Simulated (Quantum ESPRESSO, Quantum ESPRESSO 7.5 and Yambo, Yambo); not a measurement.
# A GW chain in Yambo: SnS2 (1T monolayer)

How does a plane-wave GW calculation on SnS2 (1T monolayer) run from the first input to the gap?

Main program and level: Quantum ESPRESSO 7.5 and Yambo 5.3.0; PBE and many-body steps on it, plane waves.

## Step 1: Starting point

The cell holds 3 atoms: 1 Sn and 2 S. Its edges and angles: a = 3.705 Å, b = 3.705 Å, c = 15.000 Å, α = 90.0°, β = 90.0°, γ = 120.0°. Vacuum lies along c.

The structure was relaxed with PBE. The runs that relaxed it are not among those shown.

## Step 2: Ground state

This step: Quantum ESPRESSO 7.5; DFT, PBE, plane waves, norm-conserving pseudopotentials.

The ground-state density comes first.

The input, pw.in:

```
&control
  calculation = 'scf'
  prefix = 'x'
  outdir = 'o'
  pseudo_dir = 'pseudo'
/
&system
  ibrav = 0
  nat = 3
  ntyp = 2
  ecutwfc = 84.0
  nbnd = 22
  force_symmorphic = .true.
/
&electrons
  conv_thr = 1e-10
  electron_maxstep = 80
  mixing_beta = 0.5
/
ATOMIC_SPECIES
  Sn 118.71 Sn.upf
  S 32.06 S.upf
CELL_PARAMETERS angstrom
  3.7049653997 0.0000000001 0.0000000000
  -1.8524826999 3.2085941562 0.0000000000
  0.0000000000 0.0000000000 15.0000000000
ATOMIC_POSITIONS crystal
  Sn 0.0000000000 0.0000000000 0.5000000000
  S 0.3333333333 0.6666666667 0.5986856622
  S 0.6666666667 0.3333333333 0.4013143378
K_POINTS automatic
  9 9 1 0 0 0
```

Started as:

```bash
OMP_NUM_THREADS=1 mpirun -n 4 pw.x -nk 4 -in pw.in > pw.out
```

The program printed:

```text
Program PWSCF v.7.5 starts

     This program is part of the open-source Quantum ESPRESSO suite
     for quantum simulation of materials; please cite
         "P. Giannozzi et al., J. Phys.:Condens. Matter 21 395502 (2009);
         "P. Giannozzi et al., J. Phys.:Condens. Matter 29 465901 (2017);
         "P. Giannozzi et al., J. Chem. Phys. 152 154105 (2020);
     in publications or presentations arising from this work. More details at
     Message from routine setup:
     using ibrav=0 with symmetry is DISCOURAGED, use correct ibrav instead

     G-vector sticks info

     bravais-lattice index     =            0
     lattice parameter (alat)  =       7.0014  a.u.
     unit-cell volume          =    1203.3357 (a.u.)^3
     number of atoms/cell      =            3
     number of atomic types    =            2
     number of electrons       =        34.00
     number of Kohn-Sham states=           22
     kinetic-energy cutoff     =      84.0000  Ry
     charge density cutoff     =     336.0000  Ry
     scf convergence threshold =      1.0E-10
     mixing beta               =       0.5000
     number of iterations used =            8  plain     mixing
     Exchange-correlation= PBE
                           (   1   4   3   4   0   0   0)

     celldm(1)=   7.001370  celldm(2)=   0.000000  celldm(3)=   0.000000
     celldm(4)=   0.000000  celldm(5)=   0.000000  celldm(6)=   0.000000

     crystal axes: (cart. coord. in units of alat)
               a(1) = (   1.000000   0.000000   0.000000 )
               a(2) = (  -0.500000   0.866025   0.000000 )
               a(3) = (   0.000000   0.000000   4.048621 )

     reciprocal axes: (cart. coord. in units 2 pi/alat)
               b(1) = (  1.000000  0.577350 -0.000000 )
               b(2) = ( -0.000000  1.154701  0.000000 )
               b(3) = (  0.000000 -0.000000  0.246998 )
     Pseudo is Norm-conserving + core correction, Zval = 22.0
     Generated using ONCVPSP code by D. R. Hamann
     Using radial grid of 1628 points,  6 beta functions with:
     Pseudo is Norm-conserving + core correction, Zval =  6.0
     Generated using ONCVPSP code by D. R. Hamann
     Using radial grid of 1146 points,  6 beta functions with:
     Sn               22.00   118.71000     Sn( 1.00)
     S                 6.00    32.06000     S ( 1.00)

     12 Sym. Ops., with inversion, found

   Cartesian axes

     site n.     atom                  positions (alat units)
         1        Sn     tau(   1) = (   0.0000000   0.0000000   2.0243104  )
         2        S      tau(   2) = (  -0.0000000   0.5773503   2.4238512  )
         3        S      tau(   3) = (   0.5000000   0.2886751   1.6247696  )

     number of k points=    12
                       cart. coord. in units 2pi/alat
        k(    1) = (   0.0000000   0.0000000   0.0000000), wk =   0.0246914
        k(    2) = (  -0.0000000   0.1283001   0.0000000), wk =   0.1481481
        k(    3) = (  -0.0000000   0.2566001   0.0000000), wk =   0.1481481
        k(    4) = (  -0.0000000   0.3849002   0.0000000), wk =   0.1481481
        k(    5) = (  -0.0000000   0.5132002   0.0000000), wk =   0.1481481
        k(    6) = (   0.1111111   0.1924501   0.0000000), wk =   0.1481481
        k(    7) = (   0.1111111   0.3207501   0.0000000), wk =   0.2962963
        k(    8) = (   0.1111111   0.4490502   0.0000000), wk =   0.2962963
        k(    9) = (   0.1111111   0.5773503   0.0000000), wk =   0.1481481
        k(   10) = (   0.2222222   0.3849002   0.0000000), wk =   0.1481481
        k(   11) = (   0.2222222   0.5132002   0.0000000), wk =   0.2962963
        k(   12) = (   0.3333333   0.5773503   0.0000000), wk =   0.0493827

     Dense  grid:   125187 G-vectors     FFT dimensions: (  45,  45, 180)

     Initial potential from superposition of free atoms

     starting charge      33.9984, renormalised to      34.0000
     Starting wfcs are   21 randomized atomic wfcs +    1 random wfcs

     per-process dynamical memory:   102.7 Mb

     Self-consistent Calculation

     iteration #  1     ecut=    84.00 Ry     beta= 0.50

     Threshold (ethr) on eigenvalues was too large:
     Diagonalizing with lowered threshold

     total energy              =    -487.33430197 Ry
     estimated scf accuracy    <       0.13701813 Ry

     iteration #  2     ecut=    84.00 Ry     beta= 0.50

     total energy              =    -487.36248293 Ry
     estimated scf accuracy    <       0.03142778 Ry

     iteration #  3     ecut=    84.00 Ry     beta= 0.50

     total energy              =    -487.36932554 Ry
     estimated scf accuracy    <       0.00343141 Ry

     iteration #  4     ecut=    84.00 Ry     beta= 0.50

     total energy              =    -487.36970032 Ry
     estimated scf accuracy    <       0.00038699 Ry

     iteration #  5     ecut=    84.00 Ry     beta= 0.50

     total energy              =    -487.36971679 Ry
     estimated scf accuracy    <       0.00001544 Ry

     iteration #  6     ecut=    84.00 Ry     beta= 0.50

     total energy              =    -487.36972084 Ry
     estimated scf accuracy    <       0.00000105 Ry

     iteration #  7     ecut=    84.00 Ry     beta= 0.50

     total energy              =    -487.36972109 Ry
     estimated scf accuracy    <       0.00000009 Ry

     iteration #  8     ecut=    84.00 Ry     beta= 0.50

     total energy              =    -487.36972111 Ry
     estimated scf accuracy    <       0.00000003 Ry

     iteration #  9     ecut=    84.00 Ry     beta= 0.50

     total energy              =    -487.36972111 Ry
     estimated scf accuracy    <          6.4E-10 Ry

     iteration # 10     ecut=    84.00 Ry     beta= 0.50

     total energy              =    -487.36972111 Ry
     estimated scf accuracy    <          2.3E-10 Ry

     iteration # 11     ecut=    84.00 Ry     beta= 0.50

     End of self-consistent calculation

          k = 0.0000 0.0000 0.0000 ( 15641 PWs)   bands (ev):

  -130.2407 -86.0157 -86.0157 -86.0130 -22.2291 -22.2291 -22.1961 -22.1729
   -22.1729 -14.6974 -13.0124  -6.2774  -2.2021  -1.9342  -1.9342  -1.5747
    -1.5747   0.8249   2.3262   3.9262   3.9262   4.8757

          k =-0.0000 0.1283 0.0000 ( 15663 PWs)   bands (ev):

  -130.2408 -86.0158 -86.0157 -86.0129 -22.2354 -22.2229 -22.1915 -22.1771
   -22.1727 -14.5677 -12.9217  -6.3248  -2.8190  -2.2879  -2.1446  -2.0462
    -1.4791   1.2564   2.9110   3.8010   4.2076   5.1554

          k =-0.0000 0.2566 0.0000 ( 15634 PWs)   bands (ev):

  -130.2407 -86.0159 -86.0157 -86.0129 -22.2537 -22.2094 -22.1895 -22.1753
   -22.1690 -14.1930 -12.6901  -6.6175  -4.1052  -2.9058  -2.8521  -2.0186
    -1.5042   1.2009   3.3362   4.5912   4.7617   5.4450

          k =-0.0000 0.3849 0.0000 ( 15634 PWs)   bands (ev):

     [... further k-points ...]

     highest occupied, lowest unoccupied level (ev):    -1.4791    0.1481

!    total energy              =    -487.36972111 Ry
     estimated scf accuracy    <          9.3E-11 Ry

     The total energy is the sum of the following terms:
     one-electron contribution =   -1257.90749397 Ry
     hartree contribution      =     619.66934249 Ry
     xc contribution           =     -66.73088925 Ry
     ewald contribution        =     217.59931962 Ry

     convergence has been achieved in  11 iterations

     XML data file, charge density, pseudopotentials, collected wavefunctions

=------------------------------------------------------------------------------=
   JOB DONE.
=------------------------------------------------------------------------------=
```

The job ended after 29 s (4 MPI ranks of Arm Neoverse V1, shared host; peak memory 0.63 GiB; 1.9 min of CPU time).

This step gave:

```yaml
total_energy: -6631.0029 eV
gap: 1.627 eV
k_of_the_valence_top: 0, 0.1111, 0
k_of_the_conduction_bottom: 0, 0.4444, 0
least_direct_gap: 1.844 eV
```

The gap is indirect, with the least direct gap 0.22 eV higher.

## Step 3: Bands along the symmetry lines

Levels along a band path, at the cheap level, show where the edges lie and whether the meshes to come will hold them.

The input, pw.in:

```
&control
  calculation = 'bands'
  prefix = 'x'
  outdir = 'o'
  pseudo_dir = 'pseudo'
/
&system
  ibrav = 0
  nat = 3
  ntyp = 2
  ecutwfc = 84.0
  nbnd = 23
  force_symmorphic = .true.
/
&electrons
  conv_thr = 1e-9
  electron_maxstep = 80
  diago_full_acc = .true.
  diago_thr_init = 5e-6
/
ATOMIC_SPECIES
  Sn 118.71 Sn.upf
  S 32.06 S.upf
CELL_PARAMETERS angstrom
  3.7049653997 0.0000000001 0.0000000000
  -1.8524826999 3.2085941562 0.0000000000
  0.0000000000 0.0000000000 15.0000000000
ATOMIC_POSITIONS crystal
  Sn 0.0000000000 0.0000000000 0.5000000000
  S 0.3333333333 0.6666666667 0.5986856622
  S 0.6666666667 0.3333333333 0.4013143378
K_POINTS crystal
  25
  0.00000000 0.00000000 0.00000000 1
  0.06250000 0.00000000 0.00000000 1
  0.12500000 0.00000000 0.00000000 1
  0.18750000 0.00000000 0.00000000 1
  0.25000000 0.00000000 0.00000000 1
  0.31250000 0.00000000 0.00000000 1
  0.37500000 0.00000000 0.00000000 1
  0.43750000 0.00000000 0.00000000 1
  0.50000000 0.00000000 0.00000000 1
  0.47916667 0.04166667 0.00000000 1
  0.45833333 0.08333333 0.00000000 1
  0.43750000 0.12500000 0.00000000 1
  0.41666666 0.16666666 0.00000000 1
  0.39583333 0.20833333 0.00000000 1
  0.37500000 0.25000000 0.00000000 1
  0.35416666 0.29166666 0.00000000 1
  0.33333333 0.33333333 0.00000000 1
  0.29166666 0.29166666 0.00000000 1
  0.25000000 0.25000000 0.00000000 1
  0.20833333 0.20833333 0.00000000 1
  0.16666666 0.16666666 0.00000000 1
  0.12500000 0.12500000 0.00000000 1
  0.08333333 0.08333333 0.00000000 1
  0.04166667 0.04166667 0.00000000 1
  0.00000000 0.00000000 0.00000000 1
```

The program printed:

```text
[banner, memory and clock lines left out]
Program PWSCF v.7.5 starts

     Atomic positions and unit cell read from directory:
     o/x.save/

     Message from routine setup:
     using ibrav=0 with symmetry is DISCOURAGED, use correct ibrav instead

     G-vector sticks info

     bravais-lattice index     =            0
     lattice parameter (alat)  =       7.0014  a.u.
     unit-cell volume          =    1203.3357 (a.u.)^3
     number of atoms/cell      =            3
     number of atomic types    =            2
     number of electrons       =        34.00
     number of Kohn-Sham states=           23
     kinetic-energy cutoff     =      84.0000  Ry
     charge density cutoff     =     336.0000  Ry
     Exchange-correlation= PBE
                           (   1   4   3   4   0   0   0)

     celldm(1)=   7.001370  celldm(2)=   0.000000  celldm(3)=   0.000000
     celldm(4)=   0.000000  celldm(5)=   0.000000  celldm(6)=   0.000000

     crystal axes: (cart. coord. in units of alat)
               a(1) = (   1.000000   0.000000   0.000000 )
               a(2) = (  -0.500000   0.866025   0.000000 )
               a(3) = (   0.000000   0.000000   4.048621 )

     reciprocal axes: (cart. coord. in units 2 pi/alat)
               b(1) = (  1.000000  0.577350 -0.000000 )
               b(2) = ( -0.000000  1.154701  0.000000 )
               b(3) = (  0.000000 -0.000000  0.246998 )
     Pseudo is Norm-conserving + core correction, Zval = 22.0
     Generated using ONCVPSP code by D. R. Hamann
     Using radial grid of 1628 points,  6 beta functions with:
     Pseudo is Norm-conserving + core correction, Zval =  6.0
     Generated using ONCVPSP code by D. R. Hamann
     Using radial grid of 1146 points,  6 beta functions with:
     Sn               22.00   118.71000     Sn( 1.00)
     S                 6.00    32.06000     S ( 1.00)

     12 Sym. Ops., with inversion, found

   Cartesian axes

     site n.     atom                  positions (alat units)
         1        Sn     tau(   1) = (   0.0000000   0.0000000   2.0243104  )
         2        S      tau(   2) = (  -0.0000000   0.5773503   2.4238512  )
         3        S      tau(   3) = (   0.5000000   0.2886751   1.6247696  )

     number of k points=    25
                       cart. coord. in units 2pi/alat
        k(    1) = (   0.0000000   0.0000000   0.0000000), wk =   0.0800000
        k(    2) = (   0.0625000   0.0360844   0.0000000), wk =   0.0800000
        k(    3) = (   0.1250000   0.0721688   0.0000000), wk =   0.0800000
[...]
[... 13 further rows ...]
        k(   24) = (   0.0416667   0.0721688   0.0000000), wk =   0.0800000
        k(   25) = (   0.0000000   0.0000000   0.0000000), wk =   0.0800000

     Dense  grid:   125187 G-vectors     FFT dimensions: (  45,  45, 180)

     The potential is recalculated from file :
     o/x.save/charge-density

     Starting wfcs are   21 randomized atomic wfcs +    2 random wfcs

     Band Structure Calculation

     End of band structure calculation

          k = 0.0000 0.0000 0.0000 ( 15641 PWs)   bands (ev):

  -130.2408 -86.0158 -86.0158 -86.0130 -22.2292 -22.2292 -22.1962 -22.1730
   -22.1730 -14.6974 -13.0124  -6.2774  -2.2021  -1.9343  -1.9343  -1.5747
    -1.5747   0.8248   2.3261   3.9261   3.9261   4.8757   5.2000

          k = 0.0625 0.0361 0.0000 ( 15649 PWs)   bands (ev):

  -130.2408 -86.0158 -86.0158 -86.0130 -22.2312 -22.2272 -22.1947 -22.1743
[...]
-1.5212   1.0121   2.5643   3.8294   4.0212   4.9802   5.2291

          k = 0.1250 0.0722 0.0000 ( 15665 PWs)   bands (ev):

[...]
-1.4733   1.3086   2.9922   3.8455   4.2732   5.2071   5.3327

[...]
k = 0.0417 0.0722 0.0000 ( 15655 PWs)   bands (ev):

[...]
-1.5581   1.0627   2.6356   3.7999   4.0580   5.0115   5.2388

          k = 0.0000 0.0000 0.0000 ( 15641 PWs)   bands (ev):

  -130.2408 -86.0158 -86.0158 -86.0130 -22.2292 -22.2292 -22.1962 -22.1730
   -22.1730 -14.6974 -13.0124  -6.2774  -2.2021  -1.9343  -1.9343  -1.5747
    -1.5747   0.8248   2.3261   3.9261   3.9261   4.8757   5.2000

     XML data file, pseudopotentials, collected wavefunctions
```

Run time: 18 s. Hardware: 4 MPI ranks; peak memory 0.48 GiB.

This step gave:

```yaml
gap: 1.564 eV
k_of_the_valence_top: 0.125, 0, 0
k_of_the_conduction_bottom: 0.5, 0, 0
least_direct_gap: 1.797 eV
```

The gap is 1.564 eV, −0.064 eV from the run before at this level.

The electronic bands at the labelled points (eV, zero at the top of the highest filled band):

| point | band 14 | band 15 | band 16 | band 17 | band 18 | band 19 | band 20 | band 21 |
| --- | --- | --- | --- | --- | --- | --- | --- | --- |
| Γ | -0.46 | -0.46 | -0.10 | -0.10 | 2.30 | 3.80 | 5.40 | 5.40 |
| halfway | -1.60 | -1.51 | -0.51 | -0.06 | 2.53 | 4.88 | 6.21 | 6.35 |
| M | -2.16 | -1.90 | -0.43 | -0.23 | 1.56 | 4.80 | 6.41 | 6.43 |
| halfway | -2.92 | -2.21 | -0.65 | -0.39 | 2.30 | 5.80 | 6.20 | 6.68 |
| K | -3.41 | -2.99 | -0.56 | -0.56 | 2.64 | 6.18 | 6.18 | 7.45 |
| halfway | -2.55 | -1.20 | -0.74 | -0.27 | 2.81 | 5.53 | 5.91 | 6.33 |
| Γ | -0.46 | -0.46 | -0.10 | -0.10 | 2.30 | 3.80 | 5.40 | 5.40 |

## Step 4: Empty states on the mesh, 6×6×1 mesh, 100 bands

The sums over transitions need many empty states on a uniform mesh; this step solves for them.

The input, pw.in:

```
&control
  calculation = 'nscf'
  prefix = 'x'
  outdir = 'o'
  pseudo_dir = 'pseudo'
/
&system
  ibrav = 0
  nat = 3
  ntyp = 2
  ecutwfc = 84.0
  nbnd = 100
  force_symmorphic = .true.
/
&electrons
  conv_thr = 1e-9
  electron_maxstep = 80
  diago_full_acc = .true.
  diago_thr_init = 5e-6
/
ATOMIC_SPECIES
  Sn 118.71 Sn.upf
  S 32.06 S.upf
CELL_PARAMETERS angstrom
  3.7049653997 0.0000000001 0.0000000000
  -1.8524826999 3.2085941562 0.0000000000
  0.0000000000 0.0000000000 15.0000000000
ATOMIC_POSITIONS crystal
  Sn 0.0000000000 0.0000000000 0.5000000000
  S 0.3333333333 0.6666666667 0.5986856622
  S 0.6666666667 0.3333333333 0.4013143378
K_POINTS automatic
  6 6 1 0 0 0
```

The program printed:

```text
[banner, memory and clock lines left out]
Program PWSCF v.7.5 starts

     Atomic positions and unit cell read from directory:
     o/x.save/

     Message from routine setup:
     using ibrav=0 with symmetry is DISCOURAGED, use correct ibrav instead

     G-vector sticks info

     bravais-lattice index     =            0
     lattice parameter (alat)  =       7.0014  a.u.
     unit-cell volume          =    1203.3357 (a.u.)^3
     number of atoms/cell      =            3
     number of atomic types    =            2
     number of electrons       =        34.00
     number of Kohn-Sham states=          100
     kinetic-energy cutoff     =      84.0000  Ry
     charge density cutoff     =     336.0000  Ry
     Exchange-correlation= PBE
                           (   1   4   3   4   0   0   0)

     celldm(1)=   7.001370  celldm(2)=   0.000000  celldm(3)=   0.000000
     celldm(4)=   0.000000  celldm(5)=   0.000000  celldm(6)=   0.000000

     crystal axes: (cart. coord. in units of alat)
               a(1) = (   1.000000   0.000000   0.000000 )
               a(2) = (  -0.500000   0.866025   0.000000 )
               a(3) = (   0.000000   0.000000   4.048621 )

     reciprocal axes: (cart. coord. in units 2 pi/alat)
               b(1) = (  1.000000  0.577350 -0.000000 )
               b(2) = ( -0.000000  1.154701  0.000000 )
               b(3) = (  0.000000 -0.000000  0.246998 )
     Pseudo is Norm-conserving + core correction, Zval = 22.0
     Generated using ONCVPSP code by D. R. Hamann
     Using radial grid of 1628 points,  6 beta functions with:
     Pseudo is Norm-conserving + core correction, Zval =  6.0
     Generated using ONCVPSP code by D. R. Hamann
     Using radial grid of 1146 points,  6 beta functions with:
     Sn               22.00   118.71000     Sn( 1.00)
     S                 6.00    32.06000     S ( 1.00)

     12 Sym. Ops., with inversion, found

   Cartesian axes

     site n.     atom                  positions (alat units)
         1        Sn     tau(   1) = (   0.0000000   0.0000000   2.0243104  )
         2        S      tau(   2) = (  -0.0000000   0.5773503   2.4238512  )
         3        S      tau(   3) = (   0.5000000   0.2886751   1.6247696  )

     number of k points=     7
                       cart. coord. in units 2pi/alat
        k(    1) = (   0.0000000   0.0000000   0.0000000), wk =   0.0555556
        k(    2) = (  -0.0000000   0.1924501   0.0000000), wk =   0.3333333
        k(    3) = (  -0.0000000   0.3849002   0.0000000), wk =   0.3333333
        k(    4) = (   0.0000000  -0.5773503   0.0000000), wk =   0.1666667
        k(    5) = (   0.1666667   0.2886751   0.0000000), wk =   0.3333333
        k(    6) = (   0.1666667   0.4811252   0.0000000), wk =   0.6666667
        k(    7) = (   0.3333333   0.5773503   0.0000000), wk =   0.1111111

     Dense  grid:   125187 G-vectors     FFT dimensions: (  45,  45, 180)

     The potential is recalculated from file :
     o/x.save/charge-density

     Starting wfcs are   21 randomized atomic wfcs +   79 random wfcs

     Band Structure Calculation

     End of band structure calculation

          k = 0.0000 0.0000 0.0000 ( 15641 PWs)   bands (ev):

  -130.2408 -86.0158 -86.0158 -86.0130 -22.2292 -22.2292 -22.1962 -22.1730
   -22.1730 -14.6974 -13.0124  -6.2774  -2.2021  -1.9343  -1.9343  -1.5747
    -1.5747   0.8248   2.3261   3.9261   3.9261   4.8757   5.2000   6.6533
[...]
32.9618  32.9718  32.9718  33.0760

          k =-0.0000 0.1925 0.0000 ( 15646 PWs)   bands (ev):

[...]
32.6701  33.3382  33.8595  34.2946

          k =-0.0000 0.3849 0.0000 ( 15634 PWs)   bands (ev):

[...]
28.5430  29.0192  29.4857  29.5088  30.2677  30.2734  30.7127  30.7939
    31.1760  31.2667  31.8669  32.2465  32.2542  32.6290  33.2187  33.5147
    33.5357  33.7321  33.7390  34.2215

          k = 0.0000-0.5774 0.0000 ( 15632 PWs)   bands (ev):

     [... further k-points ...]

     highest occupied, lowest unoccupied level (ev):    -1.4729    0.0902

     XML data file, pseudopotentials, collected wavefunctions
```

Wall time 42 s (4 MPI ranks); peak memory 0.89 GiB.

Numbers from this step:

```
gap                                                           : 1.563 eV
k of the valence top                                          : 0, 0.1667, 0
k of the conduction bottom                                    : 0, -0.5, 0
least direct gap                                              : 1.797 eV
k points computed                                             : 7
lowest point of the top converged band, above the valence top : 34.55 eV
```

On this mesh the gap is 1.563 eV.

[end of part 1 of 2]

[Paths, hosts, dates, memory and timing lines, banners, echoed tables and standing remarks are left out of the program output.]

[Logs are printed without paths, hosts, clocks, repeated set-up lines and the standing remarks that a program may print on its own settings, such as how far it seeks lower states.]

[Runs of the session that timed out or met a known fault of the program may be left out.]

[Hosts, paths, dates, database ids (printed as entryN), source tags and the programs' standing remarks are cut or masked in the printed files.]
